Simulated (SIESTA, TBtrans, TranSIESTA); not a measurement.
# Green-function transport: Pd(111) with the stacking steps - + + -, part 2 of 4

A study of how the conductance of Pd(111) with the stacking steps - + + - changes with the level of theory. The current runs along the third cell vector; the first and last atoms are layers of the leads.

SIESTA 5.4.2, TranSIESTA 5.4.2 and TBtrans 5.4.2; PBE, numerical atomic orbitals (DZP), PseudoDojo norm-conserving files converted to PSML; other levels are named step by step (the session's first sound run).

So far. Step 2 (Bulk run of the lead): SIESTA lists orbital radii in bohr. The longest on the lead's atoms, 7.50 bohr, is 3.97 Å, so two such orbitals overlap up to 7.94 Å; the nearest atoms of layers two apart are 9.24 Å apart. The projectors of the pseudopotentials let the Hamiltonian reach a little farther than the overlap. Step 3 (Self-consistent junction, 0 V, case PBE, DZP): The open region is not held to a fixed charge; it ends 7.9e-4 electron over neutrality, which is small.

In doubt: a PseudoDojo file used here is known to give poor structures and forces, which bears on pressures, cells, forces and phonons.

### 4. Transmission at zero bias, case PBE, DZP

This step: PBE, numerical atomic orbitals (DZP), PseudoDojo norm-conserving files converted to PSML; open system by non-equilibrium Green functions (TBtrans 5.4.2).

T(E) comes from the Green function of the saved Hamiltonian with both leads attached, energy by energy.

TBT.fdf reads:

```
TS.Voltage 0 eV
%block TBT.k
  18 0 0 0.0
  0 18 0 0.0
  0 0 1 0.0
%endblock TBT.k
%block TBT.Contour.line
  from -1.02 eV to 1.02 eV
  delta 0.04 eV
  method mid-rule
%endblock TBT.Contour.line
TBT.T.Bulk true
TBT.DOS.Gf true
TBT.T.Eig 0
TBT.Elecs.Eta 0.0001 eV
%include DEV.fdf
```

The run is started by

```bash
$ OMP_NUM_THREADS=1 mpirun -n 4 tbtrans TBT.fdf > dzp.tbt0.out
```

Log:

```text
[set-up: chosen lines alone; mixer, timer, moment and ruler lines and repeats of a warning are left out throughout]
                           *  WELCOME TO TBtrans  *
reinit: Reading from file TBT.fdf
reinit: System Label: DEV
tbt: Number of transport k-points = 164
tbt: Electronic temperature (reference)             =  300.0000 K
tbt: No applied bias
tbt:           >> Electrodes <<
tbt: >> Left
tbt:   Chemical shift                               =    0.000000 eV
tbt:   Electronic temperature                       =  300.000000 K
tbt:   Electrode self-energy imaginary Eta          =  0.1000E-03 eV
tbt: >> Right
tbt:   Chemical shift                               =    0.000000 eV
tbt:   Electronic temperature                       =  300.000000 K
tbt:   Electrode self-energy imaginary Eta          =  0.1000E-03 eV
ts:              >> TBtrans contour <<
 Left principal cell is perfect!
 Right principal cell is perfect!
Region (10): [A]-device
  [ 4 -- 13 ]
  [ 1 -- 3 ]
  [ 4 -- 6 ]
  [ 14 -- 16 ]
  [ 11 -- 13 ]
Region (5): [TRI] device region
tbt: [memory] sum of electrode and sparse: 6.120 MB
tbt: Estimated file size of DEV.TBT.nc: 9.805 MB
[...]
Currents (ensure entire Fermi function window):
Left -> Right, V [V] / I [A]:  0.00000     V /  0.00000     A
Left -> Right, V [V] / P [W]:  0.00000     V /  0.00000     W
```

Run time: 53 s. Hardware: 4 MPI ranks of Arm Neoverse V1, shared host; peak memory 0.23 GiB.

This step gave:

| Item | Value |
| --- | --- |
| transmission at the Fermi level | 0.6792 |
| open channels of the lead | 1.390 |
| conductance | 0.6949 G₀ |
| conductance per area | 8.01e14 S/m² |
| thermopower | 17.03 μV/K |

One spin. Transmission against energy, zero at the Fermi level:

```csv
energy (eV),transmission
-1.000,1.25
-0.960,1.25
-0.880,1.29
-0.840,1.35
-0.800,1.39
-0.720,1.52
-0.680,1.50
-0.640,1.50
-0.560,1.44
-0.520,1.39
-0.440,1.39
-0.400,1.30
-0.360,1.29
-0.280,1.35
-0.240,1.37
-0.200,1.38
-0.120,1.04
-0.080,0.858
-0.040,0.721
0.000,0.679
0.040,0.650
0.080,0.624
0.120,0.466
0.200,0.403
0.240,0.398
0.280,0.409
0.360,0.419
0.400,0.425
0.440,0.469
0.520,0.476
0.560,0.478
0.640,0.492
0.680,0.499
0.720,0.505
0.800,0.514
0.840,0.517
0.880,0.519
0.960,0.521
1.000,0.521
```

At the mean Fermi level; k in fractions of b1, b2. Transmission by k, the first 40 of 164 rows:

```csv
k1,k2,weight,t
-0.4444,4.30e-17,0.006173,0.7353
-0.3889,1.05e-17,0.006173,1.018
-0.3333,1.33e-17,0.006173,1.881
-0.2778,-1.48e-18,0.006173,1.687
-0.2222,2.15e-17,0.006173,1.255
-0.1667,6.67e-18,0.006173,1.024
-0.1111,1.08e-17,0.006173,0.9909
-0.05556,5.38e-18,0.006173,0.9538
0,0,0.003086,0.9999
0.5,1.16e-19,0.003086,1.075
-0.4444,0.05556,0.006173,0.9395
-0.3889,0.05556,0.006173,0.9606
-0.3333,0.05556,0.006173,0.006569
-0.2778,0.05556,0.006173,0.7041
-0.2222,0.05556,0.006173,0.08868
-0.1667,0.05556,0.006173,0.833
-0.1111,0.05556,0.006173,0.9985
-0.05556,0.05556,0.006173,0.9712
0,0.05556,0.006173,0.9538
0.05556,0.05556,0.006173,0.9538
0.1111,0.05556,0.006173,0.9712
0.1667,0.05556,0.006173,0.9985
0.2222,0.05556,0.006173,0.8331
0.2778,0.05556,0.006173,0.0884
0.3333,0.05556,0.006173,0.7041
0.3889,0.05556,0.006173,0.006525
0.4444,0.05556,0.006173,0.9596
0.5,0.05556,0.006173,0.9336
-0.4444,0.1111,0.006173,0.3236
-0.3889,0.1111,0.006173,0.9075
-0.3333,0.1111,0.006173,0.8974
-0.2778,0.1111,0.006173,0.0147
-0.2222,0.1111,0.006173,0.1261
-0.1667,0.1111,0.006173,0.2383
-0.1111,0.1111,0.006173,0.7173
-0.05556,0.1111,0.006173,0.9985
0,0.1111,0.006173,0.991
0.05556,0.1111,0.006173,0.9712
0.1111,0.1111,0.006173,0.991
0.1667,0.1111,0.006173,0.9985
```

Mulliken DOS an atom, one spin over height of the atomic layer and energy from the Fermi level.

Ten even steps from '0' (0.07 states/eV) to '9' (3.04 states/eV), each cell a mean:
```
0000000000
0000000000
0000000000
0000000000
0000000000
0000000000
0000000000
0000000000
0000000001
2222222222
3333333332
5855955856
5555455555
4434443444
3333333333
2333333323
2232223222
2232223222
3222222223
2222222222
2222222222
2222222222
```
Columns: height of the atomic layer (Å) from 7.96 to 28.4; rows upwards: energy from the Fermi level (eV) from -1 to 1.

One spin. The open channels of the lead by energy, zero at the Fermi level:

energy (eV), open channels of the lead and a bar from the least value:
```
   -1.000       1.87 ###########################
   -0.960       1.83 ##########################
   -0.880       1.72 ########################
   -0.840       1.73 ########################
   -0.800       1.79 #########################
   -0.720       1.91 ###########################
   -0.680       1.91 ###########################
   -0.640       1.89 ###########################
   -0.560       1.78 #########################
   -0.520       1.74 ########################
   -0.440       1.89 ###########################
   -0.400       1.87 ###########################
   -0.360       1.93 ############################
   -0.280       1.96 #############################
   -0.240       2.02 ##############################
   -0.200       2.04 ##############################
   -0.120       1.94 ############################
   -0.080       1.81 ##########################
   -0.040       1.58 #####################
    0.000       1.39 ##################
    0.040       1.15 #############
    0.080       1.00 ##########
    0.120       0.91 ########
    0.200       0.70 ####
    0.240       0.61 ##
    0.280       0.48 
    0.360       0.48 
    0.400       0.48 
    0.440       0.52 #
    0.520       0.52 #
    0.560       0.52 #
    0.640       0.52 #
    0.680       0.52 #
    0.720       0.52 #
    0.800       0.58 ##
    0.840       0.58 ##
    0.880       0.58 ##
    0.960       0.58 ##
    1.000       0.58 ##
```

One spin; device region. Table of density of states, device by energy, zero at the Fermi level; read off at these points:

energy (eV), density of states, device (states/eV) and a bar:
```
   -1.000        7.7 #######
   -0.960        8.2 ########
   -0.880        7.3 #######
   -0.840        8.7 #########
   -0.800        7.6 #######
   -0.720        8.9 #########
   -0.680        9.3 #########
   -0.640        9.8 ##########
   -0.560        8.4 ########
   -0.520        8.3 ########
   -0.440       10.0 ##########
   -0.400       10.3 ##########
   -0.360       12.0 ############
   -0.280       11.3 ###########
   -0.240       12.9 #############
   -0.200       14.2 ###############
   -0.120       17.2 ##################
   -0.080       16.4 #################
   -0.040       28.5 ##############################
    0.000       13.6 ##############
    0.040       11.0 ###########
    0.080        9.7 ##########
    0.120        8.8 #########
    0.200        3.0 ##
    0.240        2.1 #
    0.280        1.1 
    0.360        1.4 #
    0.400        1.8 #
    0.440        2.4 ##
    0.520        1.6 #
    0.560        1.2 
    0.640        0.9 
    0.680        0.9 
    0.720        0.8 
    0.800        0.8 
    0.840        0.8 
    0.880        0.9 
    0.960        0.8 
    1.000        0.8
```

The conductance is 0.695 G0. By hand: With G0 = 2e²/h = 77.48 µS, G = 0.695 × 77.48 µS = 53.8 µS, a resistance of 18.6 kΩ a cell. Per area that is a resistance of 0.00125 Ω µm², or 0.621 fΩ m² once the contact resistance of the lead's 1.383 channels (thermal mean) is taken off.

### 5. The junction at zero bias, case periodic cell

This step: PBE, numerical atomic orbitals (DZP), PseudoDojo norm-conserving files converted to PSML; periodic run of the junction (SIESTA 5.4.2).

Changed here: periodic cell. A periodic run needs no contour and no self-energies in its cycle; at zero bias it agrees with the open one where the leads screen well.

DEV.fdf reads:

```
SystemLabel DEV
NumberOfAtoms 16
NumberOfSpecies 1
%block ChemicalSpeciesLabel
  1 46 Pd
%endblock ChemicalSpeciesLabel
LatticeConstant 1.0 Ang
%block LatticeVectors
  2.786001 0.000000 0.000000
  1.393000 2.412747 0.000000
  0.000000 0.000000 36.396161
%endblock LatticeVectors
AtomicCoordinatesFormat Ang
%block AtomicCoordinatesAndAtomicSpecies
  0.000000 0.000000 1.137380 1
  1.393000 0.804249 3.412140 1
  2.786001 1.608498 5.686900 1
  0.000000 0.000000 7.961660 1
  1.393000 0.804249 10.236420 1
  2.786001 1.608498 12.511180 1
  1.393000 0.804249 14.785940 1
  2.786001 1.608498 17.060700 1
  0.000000 0.000000 19.335461 1
  2.786001 1.608498 21.610221 1
  0.000000 0.000000 23.884981 1
  1.393000 0.804249 26.159741 1
  2.786001 1.608498 28.434501 1
  0.000000 0.000000 30.709261 1
  1.393000 0.804249 32.984021 1
  2.786001 1.608498 35.258781 1
%endblock AtomicCoordinatesAndAtomicSpecies
XC.Functional GGA
XC.Authors PBE
PAO.BasisSize DZP
PAO.EnergyShift 0.01 Ry
PAO.SplitNorm 0.15
Mesh.Cutoff 300 Ry
ElectronicTemperature 300 K
Spin non-polarized
MaxSCFIterations 200
SCF.MustConverge true
SCF.DM.Tolerance 0.0001
SCF.H.Tolerance 0.001 eV
SCF.Mixer.Method Pulay
SCF.Mixer.Weight 0.05
SCF.Mixer.History 10
WriteMullikenPop 1
%block kgrid.MonkhorstPack
  10 0 0 0.0
  0 10 0 0.0
  0 0 2 0.0
%endblock kgrid.MonkhorstPack
%block TS.Elecs
  Left
  Right
%endblock TS.Elecs
%block TS.Elec.Left
  HS ELEC.TSHS
  DM-init bulk
  chemical-potential Left
  semi-inf-direction -A3
  electrode-position 1
  bulk true
  Eta 0.0001 eV
  Out-of-core true
  tbt.Out-of-core false
%endblock TS.Elec.Left
%block TS.Elec.Right
  HS ELEC.TSHS
  DM-init bulk
  chemical-potential Right
  semi-inf-direction +A3
  electrode-position end -1
  bulk true
  Eta 0.0001 eV
  Out-of-core true
  tbt.Out-of-core false
%endblock TS.Elec.Right
%block TS.ChemPots
  Left
  Right
%endblock TS.ChemPots
%block TS.ChemPot.Left
  mu V/2
  contour.eq
    begin
      C-Left
      T-Left
    end
%endblock TS.ChemPot.Left
%block TS.Contour.C-Left
  part circle
  from -110.0 eV + V/2 to -10 kT + V/2
  points 40
  method g-legendre
%endblock TS.Contour.C-Left
%block TS.Contour.T-Left
  part tail
  from prev to inf
  points 10
  method g-fermi
%endblock TS.Contour.T-Left
%block TS.ChemPot.Right
  mu -V/2
  contour.eq
    begin
      C-Right
      T-Right
    end
%endblock TS.ChemPot.Right
%block TS.Contour.C-Right
  part circle
  from -110.0 eV - V/2 to -10 kT - V/2
  points 40
  method g-legendre
%endblock TS.Contour.C-Right
%block TS.Contour.T-Right
  part tail
  from prev to inf
  points 10
  method g-fermi
%endblock TS.Contour.T-Right
TS.Elecs.Neglect.Principal true
TS.Contours.Eq.Pole 2.5 eV
%block TS.Contours.nEq
  neq
%endblock TS.Contours.nEq
%block TS.Contour.nEq.neq
  part line
  from -|V|/2 - 5 kT to |V|/2 + 5 kT
  delta 0.02 eV
  method mid-rule
%endblock TS.Contour.nEq.neq
Diag.ParallelOverK true
SaveElectrostaticPotential true
DM.UseSaveDM true
SolutionMethod diagon
TS.HS.Save true
```

The run is started by

```bash
$ OMP_NUM_THREADS=1 mpirun -n 4 siesta DEV.fdf > periodic.scf0.out
```

Log:

```text
[...]
initatomlists: Number of atoms, orbitals, and projectors:     16   304   288
siesta: k-grid: Number of k-points = 116
Attempting to read DM from file... Failed...
InitMesh: MESH = 30 x 30 x 384 = 345600
[...]
iscf     Eharris(eV)        E_KS(eV)     FreeEng(eV)     dDmax    Ef(eV) dHmax(eV)
[...]
scf:   20   -58973.669229   -58973.669206   -58973.754385  0.000270 -5.528204  0.040752
   scf:   21   -58973.669159   -58973.669189   -58973.754402  0.000192 -5.528996  0.010442
   scf:   22   -58973.669195   -58973.669193   -58973.754403  0.000081 -5.529024  0.007141
   scf:   23   -58973.669195   -58973.669194   -58973.754404  0.000047 -5.529089  0.000963
[...]
SCF Convergence by DM+H criterion
max |DM_out - DM_in|         :     0.0000469134
max |H_out - H_in|      (eV) :     0.0009626540
SCF cycle converged after 23 iterations
siesta:         Total =  -58973.669194
siesta:         Fermi =      -5.529089
Job completed
```

It took 1.8 min on 4 MPI ranks; peak memory 1 GiB.

Counted from each run's Fermi level, the end layer's on-site energies lie 0.0031 eV from those of the bulk electrode, a small step on average.

### 6. Transmission at zero bias, case periodic cell

This step: PBE, numerical atomic orbitals (DZP), PseudoDojo norm-conserving files converted to PSML; Hamiltonian of the periodic cell between leads' self-energies (TBtrans 5.4.2).

TBT.fdf: that of step 4 with these lines changed.

```diff
@@ -1,2 +1,3 @@
 TS.Voltage 0 eV
+TBT.HS DEV.TSHS
 %block TBT.k
```

The run is started by

```bash
$ OMP_NUM_THREADS=1 mpirun -n 4 tbtrans TBT.fdf > periodic.tbt0.out
```

Log:

```text
[set-up: chosen lines alone; mixer, timer, moment and ruler lines and repeats of a warning are left out throughout]
                           *  WELCOME TO TBtrans  *
reinit: Reading from file TBT.fdf
reinit: System Label: DEV
tbt: Number of transport k-points = 164
tbt: Electronic temperature (reference)             =  300.0000 K
tbt: No applied bias
tbt:           >> Electrodes <<
tbt: >> Left
tbt:   Chemical shift                               =    0.000000 eV
tbt:   Electronic temperature                       =  300.000000 K
[...]
tbt:   Electronic temperature                       =  300.000000 K
tbt:   Electrode self-energy imaginary Eta          =  0.1000E-03 eV
ts:              >> TBtrans contour <<
 Left principal cell is perfect!
 Right principal cell is perfect!
Region (10): [A]-device
  [ 4 -- 13 ]
  [ 1 -- 3 ]
  [ 4 -- 6 ]
  [ 14 -- 16 ]
  [ 11 -- 13 ]
Region (5): [TRI] device region
tbt: [memory] sum of electrode and sparse: 6.120 MB
tbt: Estimated file size of DEV.TBT.nc: 9.805 MB
[...]
Currents (ensure entire Fermi function window):
Left -> Right, V [V] / I [A]:  0.00000     V /  0.00000     A
Left -> Right, V [V] / P [W]:  0.00000     V /  0.00000     W
```

Run time: 53 s. Hardware: 4 MPI ranks; peak memory 0.23 GiB.

One spin. The transmission by energy, zero at the Fermi level:

```csv
energy (eV),transmission
-1.000,1.25
-0.960,1.25
-0.880,1.29
-0.840,1.35
-0.800,1.39
-0.720,1.52
-0.680,1.50
-0.640,1.50
-0.560,1.44
-0.520,1.39
-0.440,1.38
-0.400,1.30
-0.360,1.29
-0.280,1.35
-0.240,1.37
-0.200,1.38
-0.120,1.03
-0.080,0.848
-0.040,0.715
0.000,0.680
0.040,0.645
0.080,0.617
0.120,0.467
0.200,0.403
0.240,0.398
0.280,0.410
0.360,0.419
0.400,0.427
0.440,0.470
0.520,0.476
0.560,0.478
0.640,0.492
0.680,0.499
0.720,0.505
0.800,0.514
0.840,0.517
0.880,0.519
0.960,0.521
1.000,0.521
```

The conductance is 0.691 G0, 0.50 % under that of the case PBE, DZP. Per area that is a resistance of 0.00125 Ω µm², or 0.627 fΩ m² once the contact resistance of the lead's 1.383 channels (thermal mean) is taken off.

### 7. The junction at zero bias, case basis SZP

This step: PBE, numerical atomic orbitals (SZP), PseudoDojo norm-conserving files converted to PSML; open system by non-equilibrium Green functions (TranSIESTA 5.4.2).

Changed here: basis SZP. A smaller basis is cheaper as a rule and a larger one more complete; the conductance shows what that is worth. The electrode was run again at this level first.

DEV.fdf: that of step 5 with these lines changed.

```diff
@@ -33,3 +33,3 @@
 XC.Authors PBE
-PAO.BasisSize DZP
+PAO.BasisSize SZP
 PAO.EnergyShift 0.01 Ry
@@ -41,4 +41,6 @@
 SCF.MustConverge true
-SCF.DM.Tolerance 0.0001
-SCF.H.Tolerance 0.001 eV
+SCF.DM.Tolerance 0.002
+SCF.H.Tolerance 0.03 eV
+TS.SCF.DM.Tolerance 0.0001
+TS.SCF.H.Tolerance 2.205e-04 Ry
 SCF.Mixer.Method Pulay
@@ -136,3 +138,5 @@
 DM.UseSaveDM true
-SolutionMethod diagon
-TS.HS.Save true
+SolutionMethod transiesta
+TS.Voltage 0 eV
+TS.SCF.dQ.Converge false
+TS.Contours.nEq.Eta 0.005 eV
```

The run is started by

```bash
$ OMP_NUM_THREADS=1 mpirun -n 4 siesta DEV.fdf > szp.scf0.out
```

Log:

```text
[...]
initatomlists: Number of atoms, orbitals, and projectors:     16   208   288
siesta: k-grid: Number of k-points = 116
ts: Voltage                                         =    0.0000 Volts
Attempting to read DM, EDM from TSDE file... Failed...
Attempting to read DM from file... Failed...
InitMesh: MESH = 30 x 30 x 384 = 345600
[...]
iscf     Eharris(eV)        E_KS(eV)     FreeEng(eV)     dDmax    Ef(eV) dHmax(eV)
[...]
ts-scf:   11   -66527.415743   -66527.485121   -66527.485121  0.000517 -6.396678  0.138493
[...]
ts-scf:   13   -66527.511547   -66527.514344   -66527.514344  0.000113 -6.396678  0.005983
ts-q:   179.736    53.737     0.264    53.737     0.263 -0.304E-03
ts-scf:   14   -66527.513225   -66527.513754   -66527.513754  0.000042 -6.396678  0.002983
[...]
SCF Convergence by DM+H criterion
max |DM_out - DM_in|         :     0.0000416154
max |H_out - H_in|      (eV) :     0.0029834105
     Q(TS) - Q(dev)          :    -0.0003043695
SCF cycle converged after 14 iterations
Total charge                  [Q]  :    287.99970
Excess charge                [dQ]  : -3.04369E-04
siesta:         Total =  -58968.532622
siesta:         Fermi =      -6.396678
Job completed
```

Elapsed: 89 s, on 4 MPI ranks; peak memory 0.95 GiB.

The open region is not held to a fixed charge; it ends 3.0e-4 electron under neutrality, which is small.

### 8. T(E) at 0 V, case basis SZP

This step: PBE, numerical atomic orbitals (SZP), PseudoDojo norm-conserving files converted to PSML; open system by non-equilibrium Green functions (TBtrans 5.4.2).

TBT.fdf: that of step 6 with these lines changed.

```diff
@@ -1,3 +1,2 @@
 TS.Voltage 0 eV
-TBT.HS DEV.TSHS
 %block TBT.k
```

The run is started by

```bash
$ OMP_NUM_THREADS=1 mpirun -n 4 tbtrans TBT.fdf > szp.tbt0.out
```

Log:

```text
[set-up: chosen lines alone; mixer, timer, moment and ruler lines and repeats of a warning are left out throughout]
                           *  WELCOME TO TBtrans  *
reinit: Reading from file TBT.fdf
reinit: System Label: DEV
tbt: Number of transport k-points = 164
tbt: Electronic temperature (reference)             =  300.0000 K
tbt: No applied bias
tbt:           >> Electrodes <<
tbt: >> Left
tbt:   Chemical shift                               =    0.000000 eV
tbt:   Electronic temperature                       =  300.000000 K
[...]
tbt:   Electronic temperature                       =  300.000000 K
tbt:   Electrode self-energy imaginary Eta          =  0.1000E-03 eV
ts:              >> TBtrans contour <<
 Left principal cell is perfect!
 Right principal cell is perfect!
Region (10): [A]-device
  [ 4 -- 13 ]
  [ 1 -- 3 ]
  [ 4 -- 6 ]
  [ 14 -- 16 ]
  [ 11 -- 13 ]
Region (5): [TRI] device region
tbt: [memory] sum of electrode and sparse: 3.708 MB
tbt: Estimated file size of DEV.TBT.nc: 6.742 MB
[...]
Currents (ensure entire Fermi function window):
Left -> Right, V [V] / I [A]:  0.00000     V /  0.00000     A
Left -> Right, V [V] / P [W]:  0.00000     V /  0.00000     W
```

Elapsed: 22 s, on 4 MPI ranks; peak memory 0.23 GiB.

One spin. The transmission by energy, zero at the Fermi level:

```csv
energy (eV),transmission
-1.000,1.30
-0.920,1.32
-0.800,1.36
-0.720,1.49
-0.680,1.55
-0.600,1.50
-0.520,1.46
-0.440,1.39
-0.320,1.27
-0.240,1.32
-0.160,1.29
-0.040,0.714
0.000,0.680
0.040,0.606
0.160,0.410
0.240,0.378
0.320,0.391
0.440,0.432
0.520,0.456
0.600,0.490
0.720,0.493
0.800,0.498
0.920,0.510
1.000,0.516
```

The conductance is 0.683 G0, 1.7 % under that of the case PBE, DZP. Per area that is a resistance of 0.00127 Ω µm², or 0.629 fΩ m² once the contact resistance of the lead's 1.354 channels (thermal mean) is taken off.

(Part 2 of 4 ends here.)

[Logs are printed without paths, hosts, clocks, repeated set-up lines and the standing remarks that a program may print on its own settings, such as how far it seeks lower states.]

[Hosts, paths, dates, database ids (printed as entryN), source tags and the programs' standing remarks are cut or masked in the printed files.]

[The hand estimate by Mott's formula is printed only where it lies within 25 % of the full integral.]
